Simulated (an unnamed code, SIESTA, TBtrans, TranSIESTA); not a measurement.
# 2 Zn atoms in a C chain (relaxed at zero bias, lead layers held): electron transport

A study of how the conductance of 2 Zn atoms in a C chain (relaxed at zero bias, lead layers held) changes with the level of theory. The current runs along the third cell vector; the first and last atoms are layers of the leads.

Program: SIESTA 5.4.2, the unnamed code, TranSIESTA 5.4.2 and TBtrans 5.4.2. Level of theory: PBE, numerical atomic orbitals (DZP), PseudoDojo norm-conserving files converted to PSML; other levels are named step by step, in the first sound run; inputs show where later runs differ. Results are calculated unless marked as measured.

### Step 1. The structure

The cell holds 18 atoms: 16 C and 2 Zn. Its edges and angles: a = 9.000 Å, b = 9.000 Å, c = 25.518 Å, α = 90.0°, β = 90.0°, γ = 90.0°. Regions: left electrode layer, 6 atoms (6 C); scattering region, 6 atoms (4 C and 2 Zn); right electrode layer, 6 atoms (6 C). Vacuum lies along a and b. The structure's axis is c.

### Step 2. Relaxation with the leads held

Contact distances set the coupling to the leads, so they are relaxed before any transport step; the lead layers are held so that they stay copies of the electrode cell.

The input, RELAX.fdf:

```
SystemLabel RELAX
NumberOfAtoms 18
NumberOfSpecies 2
%block ChemicalSpeciesLabel
  1 6 C
  2 30 Zn
%endblock ChemicalSpeciesLabel
LatticeConstant 1.0 Ang
%block LatticeVectors
  9.000000 0.000000 0.000000
  0.000000 9.000000 0.000000
  0.000000 0.000000 25.518000
%endblock LatticeVectors
AtomicCoordinatesFormat Ang
%block AtomicCoordinatesAndAtomicSpecies
  4.500000 4.500000 0.640000 1
  4.500000 4.500000 1.920000 1
  4.500000 4.500000 3.200000 1
  4.500000 4.500000 4.480000 1
  4.500000 4.500000 5.760000 1
  4.500000 4.500000 7.040000 1
  4.500000 4.500000 8.320000 1
  4.500000 4.500000 9.600000 1
  4.500000 4.500000 11.459000 2
  4.500000 4.500000 14.059000 2
  4.500000 4.500000 15.918000 1
  4.500000 4.500000 17.198000 1
  4.500000 4.500000 18.478000 1
  4.500000 4.500000 19.758000 1
  4.500000 4.500000 21.038000 1
  4.500000 4.500000 22.318000 1
  4.500000 4.500000 23.598000 1
  4.500000 4.500000 24.878000 1
%endblock AtomicCoordinatesAndAtomicSpecies
XC.Functional GGA
XC.Authors PBE
PAO.BasisSize DZP
PAO.EnergyShift 0.01 Ry
PAO.SplitNorm 0.15
Mesh.Cutoff 300 Ry
ElectronicTemperature 800 K
Spin non-polarized
MaxSCFIterations 100
SCF.MustConverge false
SCF.DM.Tolerance 0.0002
SCF.H.Tolerance 0.002 eV
SCF.Mixer.Method Pulay
SCF.Mixer.Weight 0.1
SCF.Mixer.History 10
WriteMullikenPop 1
%block kgrid.MonkhorstPack
  1 0 0 0.0
  0 1 0 0.0
  0 0 4 0.0
%endblock kgrid.MonkhorstPack
MD.TypeOfRun Broyden
MD.Steps 40
MD.MaxForceTol 0.05 eV/Ang
MD.MaxDispl 0.15 Ang
Geometry.Must.Converge false
WriteForces true
WriteMDXmol true
%block Geometry.Constraints
  atom [1 -- 6]
  atom [13 -- 18]
%endblock Geometry.Constraints
```

Run with:

```console
$ OMP_NUM_THREADS=1 mpirun -n 2 siesta RELAX.fdf > relax.out
```

Numbers of over 12 decimals in the logs are rounded to 6 here.

Output:

```text
[set-up: chosen lines alone; mixer, timer, moment and ruler lines and repeats of a warning are left out throughout]
                           *  WELCOME TO SIESTA  *
reinit: Reading from file RELAX.fdf
reinit: System Label: RELAX
Semicore shell(s) with  8 electrons included in the valence for Zn
%block PAO.Basis                 # Define Basis set
# WARNING: This information might be incomplete!
C                     2                    # Species label, number of l-shells
 n=2   0   2                         # n, l, Nzeta
   4.484      3.048
   1.000      1.000
 n=2   1   2 P   1                   # n, l, Nzeta, Polarization, NzetaPol
   5.436      3.692
   1.000      1.000
Zn                    5                    # Species label, number of l-shells
 n=3   0   1                         # n, l, Nzeta
   2.063
   1.000
 n=4   0   2                         # n, l, Nzeta
   5.524      3.917
   1.000      1.000
 n=3   1   1                         # n, l, Nzeta
   2.281
   1.000
 n=4   1   1                         # n, l, Nzeta
   5.524
   1.000
 n=3   2   2                         # n, l, Nzeta
   3.525      2.132
   1.000      1.000
%endblock PAO.Basis
siesta: System type = chain
initatomlists: Number of atoms, orbitals, and projectors:     18   246   164
redata: Spin configuration                          = none
redata: Mesh Cutoff                                 =   300.0000 Ry
redata: Max. number of SCF Iter                     =      100
Total number of electrons:   104.000000
siesta: k-grid: Number of k-points = 3
  [ 1 -- 6 ]
  [ 13 -- 18 ]
                        Begin Broyden opt. move =      0
Attempting to read DM from file... Failed...
InitMesh: MESH = 96 x 96 x 270 = 2488320
InitMesh: Mesh cutoff (required, used) =   300.000   309.411 Ry
[...]
iscf     Eharris(eV)        E_KS(eV)     FreeEng(eV)     dDmax    Ef(eV) dHmax(eV)
   scf:    1    -8769.190271   -12236.683338   -12236.944626  1.994887 -1.240273237.222954
   scf:    2   -11150.404939   -13394.040846   -13394.156478  4.428648 -4.822751 86.692632
   scf:    3   -14090.688534   -13956.867782   -13956.871279  3.745195 -4.670872 15.067824
   scf:    4   -13967.062926   -13962.688950   -13962.691272  0.062060 -4.609623 10.408381
   scf:    5   -13966.521266   -13965.075441   -13965.077281  0.075220 -4.521548  5.962161
   scf:    6   -13966.255350   -13965.794740   -13965.796398  0.140836 -4.334675  1.235826
   scf:    7   -13965.602824   -13965.797004   -13965.798692  0.079740 -4.226330  2.156026
   scf:    8   -13965.913016   -13965.862711   -13965.864389  0.028194 -4.252445  1.136471
   scf:    9   -13965.895917   -13965.886053   -13965.887737  0.014814 -4.250132  0.442372
   scf:   10   -13965.889173   -13965.888034   -13965.889719  0.008015 -4.255783  0.157127
   scf:   11   -13965.888032   -13965.888541   -13965.890229  0.010729 -4.262340  0.163891
   scf:   12   -13965.889283   -13965.889006   -13965.890694  0.003199 -4.267750  0.077026
[... 39 or more further cycles, with the geometry moves between them ...]
   scf:    5   -13966.403846   -13966.403597   -13966.404680  0.003528 -4.272682  0.043451
   scf:    6   -13966.403673   -13966.403652   -13966.404739  0.001646 -4.272017  0.012258
   scf:    7   -13966.403672   -13966.403669   -13966.404756  0.000554 -4.272532  0.007642
   scf:    8   -13966.403677   -13966.403674   -13966.404762  0.000534 -4.273277  0.001793
   scf:    9   -13966.403675   -13966.403674   -13966.404762  0.000082 -4.273457  0.001350
SCF Convergence by DM+H criterion
max |DM_out - DM_in|         :     0.0000815386
max |H_out - H_in|      (eV) :     0.0013496771
SCF cycle converged after 9 iterations
[...]
siesta: E_KS(eV) =           -13966.4037
[...]
Max    0.097132    constrained
[...]
Begin Broyden opt. move =      5
[...]
InitMesh: MESH = 96 x 96 x 270 = 2488320
InitMesh: Mesh cutoff (required, used) =   300.000   309.411 Ry
[...]
iscf     Eharris(eV)        E_KS(eV)     FreeEng(eV)     dDmax    Ef(eV) dHmax(eV)
   scf:    1   -13966.307693   -13966.400444   -13966.401521  0.005151 -4.277919  0.186271
   scf:    2   -13965.893804   -13966.240215   -13966.241304  0.014975 -4.274641  1.472577
   scf:    3   -13966.421261   -13966.403841   -13966.404922  0.013244 -4.276838  0.081428
   scf:    4   -13966.404032   -13966.403995   -13966.405078  0.001365 -4.275419  0.022300
   scf:    5   -13966.404024   -13966.404014   -13966.405099  0.000704 -4.275073  0.005757
   scf:    6   -13966.404016   -13966.404016   -13966.405100  0.000160 -4.275072  0.002916
   scf:    7   -13966.404016   -13966.404016   -13966.405100  0.000065 -4.275146  0.001389
SCF Convergence by DM+H criterion
max |DM_out - DM_in|         :     0.0000650515
max |H_out - H_in|      (eV) :     0.0013891310
SCF cycle converged after 7 iterations
[...]
siesta: E_KS(eV) =           -13966.4040
[...]
Max    0.026269    constrained
[...]
outcoor: Relaxed atomic coordinates (Ang):
[...]
siesta: Final energy (eV):
siesta:  Band Struct. =   -2583.930852
siesta:       Kinetic =    6777.786814
siesta:       Hartree =   13359.381627
siesta:         Edftu =       0.000000
siesta:       Eso     =       0.000000
siesta:    Ext. field =       0.000000
siesta:         Exch. =   -1996.350010
siesta:         Corr. =    -138.199858
siesta:     Bulk bias =       0.000000
siesta:   Exch.-corr. =   -2134.549868
siesta:  Ion-electron =  -33711.262535
siesta:       Ion-ion =    1742.239946
siesta:       Ekinion =       0.000000
siesta: D3 dispersion =       0.000000
siesta:         Total =  -13966.404016
siesta:         Fermi =      -4.275146
siesta: Atomic forces (eV/Ang):
siesta:      1    0.000000   -0.000000    2.395992
siesta:      2   -0.000000    0.000000   -2.500044
siesta:      3    0.000000   -0.000000    2.739355
siesta:      4   -0.000000    0.000000   -3.197640
siesta:      5    0.000000   -0.000000    3.960246
siesta:      6   -0.000000    0.000000    0.316158
siesta:      7    0.000000   -0.000000    0.026269
siesta:      8   -0.000000    0.000000   -0.021112
siesta:      9   -0.000001    0.000001   -0.009773
siesta:     10   -0.000000   -0.000000    0.010118
siesta:     11    0.000000   -0.000000    0.017468
siesta:     12   -0.000000    0.000000   -0.022034
siesta:     13    0.000000    0.000000   -0.316722
siesta:     14   -0.000000   -0.000000   -3.960673
siesta:     15    0.000000    0.000000    3.197870
siesta:     16   -0.000000    0.000000   -2.739510
siesta:     17    0.000000   -0.000000    2.500082
siesta:     18   -0.000000    0.000000   -2.396052
siesta: ----------------------------------------
siesta:    Tot   -0.000001    0.000001   -0.000002
[...]
WARNING: BASIS_ENTHALPY and BASIS_HARRIS_ENTHALPY files are deprecated. They will be removed in future releases.
[...]
Mulliken Atomic Populations:
Atom #   charge [q] valence [e]  Species
     1    -0.004535    4.004535  C
     2    -0.004092    4.004092  C
     3    -0.008572    4.008572  C
     4    -0.009893    4.009893  C
     5    -0.026867    4.026867  C
     6    -0.025261    4.025261  C
     7     0.003864    3.996136  C
     8    -0.458829    4.458829  C
     9     0.534177   19.465823  Zn
    10     0.534174   19.465826  Zn
    11    -0.458816    4.458816  C
    12     0.003866    3.996134  C
    13    -0.025257    4.025257  C
    14    -0.026867    4.026867  C
    15    -0.009891    4.009891  C
    16    -0.008573    4.008573  C
    17    -0.004090    4.004090  C
    18    -0.004536    4.004536  C
--------------------
 Total     0.000000
[...]
Job completed
Job completed
```

Hardware: 2 MPI ranks of Arm Neoverse V1, shared host.

Relaxation path:

```tsv
step	energy less that of the first step (eV)
1	0.0000
2	0.5799
3	-0.4077
4	-0.4971
5	-0.5146
```

The atoms that moved most (Å):

```tsv
atom	dx	dy	dz	length
Zn10	0.000	0.000	-0.096	0.096
Zn9	0.000	0.000	0.096	0.096
C12	0.000	0.000	-0.080	0.080
C7	0.000	0.000	0.080	0.080
C8	0.000	0.000	0.075	0.075
C11	0.000	0.000	-0.075	0.075
```

This step gave:

| Item | Value |
| --- | --- |
| free energy | -13966.4051 eV |
| Fermi energy | -4.275 eV |
| orbitals | 246 |
| largest force component on a free atom | 0.02627 eV/Å |
| geometry steps | 6 |

The path lists 5 of the run's 6 geometries; the energy of the last one is missing from the table. From the first geometry to the last the energy changes by -0.515 eV.

### Step 3. The same cell by plane waves

This step: PBE, plane waves with PAW; transmission by layers (unnamed code).

Plane waves have no basis tied to the atoms, so this run checks the orbital bases from outside. It uses PAW potentials and a periodic cell whose end atoms stand for the leads. Level: PBE, plane waves with PAW; transmission by layers.

The input, input.yaml:

```yaml
crystal:
  lattice:
    - [9.0, 0.0, 0.0]
    - [0.0, 9.0, 0.0]
    - [0.0, 0.0, 25.518]
  atoms:
    - { symbol: C, position: [0.5000000001, 0.5000000001, 0.0250803355] }
    - { symbol: C, position: [0.5000000001, 0.5000000001, 0.0752410064] }
    - { symbol: C, position: [0.5000000001, 0.5000000001, 0.1254016773] }
    - { symbol: C, position: [0.5000000001, 0.5000000001, 0.1755623482] }
    - { symbol: C, position: [0.5000000001, 0.5000000001, 0.2257230191] }
    - { symbol: C, position: [0.5000000001, 0.5000000001, 0.27588369] }
    - { symbol: C, position: [0.5, 0.5000000001, 0.3291956446] }
    - { symbol: C, position: [0.5000000001, 0.5000000001, 0.3791419143] }
    - { symbol: Zn, position: [0.5000000008, 0.4999999993, 0.4528106667] }
    - { symbol: Zn, position: [0.5000000006, 0.5000000001, 0.5471892149] }
    - { symbol: C, position: [0.5000000002, 0.5, 0.6208589467] }
    - { symbol: C, position: [0.5000000001, 0.5000000001, 0.6708034721] }
    - { symbol: C, position: [0.5000000001, 0.5000000001, 0.7241163102] }
    - { symbol: C, position: [0.5000000001, 0.5000000001, 0.7742769811] }
    - { symbol: C, position: [0.5000000001, 0.5000000001, 0.824437652] }
    - { symbol: C, position: [0.5000000001, 0.5000000001, 0.8745983229] }
    - { symbol: C, position: [0.5000000001, 0.5000000001, 0.9247589938] }
    - { symbol: C, position: [0.5000000001, 0.5000000001, 0.9749196647] }
kpoints:
  mp_grid: { grid: [1, 1, 3] }
hamiltonian:
  xc: pbe
scf:
  occupations: { method: fermi_dirac, width: 0.05 }
output:
  transmission:
    leads: [[0, 1]]
    e_range: [-2.0, 2.0]
    de: 0.05
    kmesh: [1, 1]
    reduced_basis: true
  write_potential: true
  write_density: true
  volumetric_format: npy
```

Run with:

```console
$ dft run input.yaml --threads 2 --pin off --max-ram 4096MiB --backend cpu --events-out ev --progress --plain --runs-dir out
```

Output:

```text
Warning: the atoms were moved onto the symmetric positions of the space group found under crystal.symmetry.tolerance 1.0e-5 (fractional; no operation is sought that the atoms, as they stand in a round, miss by more than twice it, and no atom is moved by as much as it), and the run uses the moved positions. Before a round's move an operation carried an atom to 2.24e-5 Å from where it should land, the largest such dist [...]
Engine: dft, aarch64-unknown-linux-gnu
Pseudopotentials: kind: paw
Pseudopotential: C, paw, valence charge 4, recommended cutoff 420 eV (normal), C.paw
Pseudopotential: Zn, paw, valence charge 12, recommended cutoff 420 eV (normal), Zn.paw
Functional definition: PBE
  parameter kappa = 0.804
  parameter beta = 0.066725
  exchange = pbe_x(kappa = kappa, mu = beta*pi^2/3)
  correlation = pbe_c(beta = beta)
Crystal: 18 atoms, lattice volume = 2066.958 Å³
Basis set: ecut = 420 eV, 40433 PW (Γ)
Bands: 62, of which v1, the nominal top of the filled ones, is band 44 counted from 1 (43 counted from 0)
Symmetry: 16 space group operations
Space group: P4/mmm (ITA 123), of the structure as read, at distance tolerance 1.3e-4 Å
k-points: 2 of 3
Non-local potential: C, projectors of the file, l = 0: 2, l = 1: 2, l = 2: 1
Non-local potential: Zn, projectors of the file, l = 0: 2, l = 1: 2, l = 2: 3, l = 3: 1
PAW form: soft (Blöchl's): semilocal exchange-correlation on the pseudo side does not see the compensation charge
PAW one-centre angular grid: C, 110 points (default); XC on 64 Gauss nodes
PAW one-centre angular grid: Zn, 590 points (default); XC on 64 Gauss nodes
Initial density: superposition of atomic densities (neutral atoms: chi_scale 0, normalization atom), corrected by the library's trained network
Initial wavefunctions: pseudopotential atomic-orbital guess
Functional: x = pbe(κ = 0.804, μ = 0.219515), c = pbe(β = 0.066725)
SCF iter   1: F=—  HF=-10634.904420 eV  |F-HF|=—  |Δ(HF+E_count)|=         —  Δρ=3.34e-3  dr2=4.42e-1  ethr=1.77e-3  ⟨swp⟩=7.5  Hψ=641  notcnv=0  defer=8
preconditioner: auto → Resta (q_TF=auto, 1.612 Å⁻¹)  ε∞=1.5  [insulator: Δε(μ)=1.166 eV  Ē_g=11.083 eV  σ=0.050 eV  W_gap=1.00  n_scr=152 (ndim 8)  ℏωp=7.7 eV  f_vac=0.788  D(μ)=0.00/eV (n_scr^D=0)  ε∞_Penn≈1.5  vacuum switching on, ρ_ref=8.9e-3 e/Å³]
SCF iter   2: F=—  HF=-10634.981817 eV  |F-HF|=—  |Δ(HF+E_count)|=   7.74e-2  Δρ=4.08e-3  dr2=1.38e0  ethr=5.02e-4  ⟨swp⟩=2.0  Hψ=194  notcnv=0  defer=24  recentre
SCF iter   3: F=—  HF=-10634.868354 eV  |F-HF|=—  |Δ(HF+E_count)|=   1.13e-1  Δρ=2.23e-3  dr2=3.05e-1  ethr=5.02e-4  ⟨swp⟩=2.0  Hψ=218  notcnv=0  defer=24
SCF iter   4: F=—  HF=-10634.845077 eV  |F-HF|=—  |Δ(HF+E_count)|=   2.33e-2  Δρ=7.99e-4  dr2=1.31e-2  ethr=3.47e-4  ⟨swp⟩=2.0  Hψ=112  notcnv=0  defer=24
SCF iter   5: F=—  HF=-10634.850137 eV  |F-HF|=—  |Δ(HF+E_count)|=   5.06e-3  Δρ=3.45e-4  dr2=2.55e-3  ethr=1.49e-5  ⟨swp⟩=2.0  Hψ=194  notcnv=0  defer=24
SCF iter   6: F=—  HF=-10634.852101 eV  |F-HF|=—  |Δ(HF+E_count)|=   1.96e-3  Δρ=1.30e-4  dr2=3.47e-4  ethr=2.90e-6  ⟨swp⟩=2.0  Hψ=110  notcnv=0  defer=24
SCF iter   7: F=—  HF=-10634.852486 eV  |F-HF|=—  |Δ(HF+E_count)|=   3.85e-4  Δρ=5.24e-5  dr2=7.34e-5  ethr=3.94e-7  ⟨swp⟩=2.0  Hψ=174  notcnv=0  defer=24
SCF iter   8: F=—  HF=-10634.852679 eV  |F-HF|=—  |Δ(HF+E_count)|=   1.93e-4  Δρ=2.03e-5  dr2=7.10e-6  ethr=8.35e-8  ⟨swp⟩=2.0  Hψ=166  notcnv=0  defer=24
SCF iter   9: F=—  HF=-10634.852679 eV  |F-HF|=—  |Δ(HF+E_count)|=   3.42e-8  Δρ=6.34e-6  dr2=4.92e-7  ethr=8.06e-9  ⟨swp⟩=2.0  Hψ=176  notcnv=0  defer=24
SCF iter  10: F=—  HF=-10634.852680 eV  |F-HF|=—  |Δ(HF+E_count)|=   1.25e-6  Δρ=3.10e-6  dr2=1.37e-7  ethr=1.14e-10  ⟨swp⟩=25.5  Hψ=882  notcnv=0
SCF iter  11: F=-10634.852681 eV  HF=-10634.852681 eV  |F-HF|=1.52e-7  |Δ(HF+E_count)|=   7.48e-7  Δρ=1.13e-6  dr2=3.58e-8  ethr=1.14e-10  ⟨swp⟩=10.0  Hψ=438  notcnv=0
SCF 1 converged in 11 iterations: F = -10634.852681 eV  dr2 = 3.58e-8
[...]
transmission: 4 of 36 steps passed
transmission: 8 of 36 steps passed
[...]
transmission: 26 of 36 steps passed
```

The job ended after 18 min (2 threads; peak memory 3.4 GiB).

Reading the cycles: dr2 is the Hartree energy of the density residual (eV), the measure of convergence; HF is the Harris–Foulkes estimate of the energy, which meets the free energy F at convergence.

The run was cut off at its time limit.

The time given ran out before the run ended, so this step gives no result.

(Part 1 of 4 ends here.)

[Logs are printed without paths, hosts, clocks, repeated set-up lines and the standing remarks that a program may print on its own settings, such as how far it seeks lower states.]

[Hosts, paths, dates, database ids (printed as entryN), source tags and the programs' standing remarks are cut or masked in the printed files.]

[The hand estimate by Mott's formula is printed only where it lies within 25 % of the full integral.]
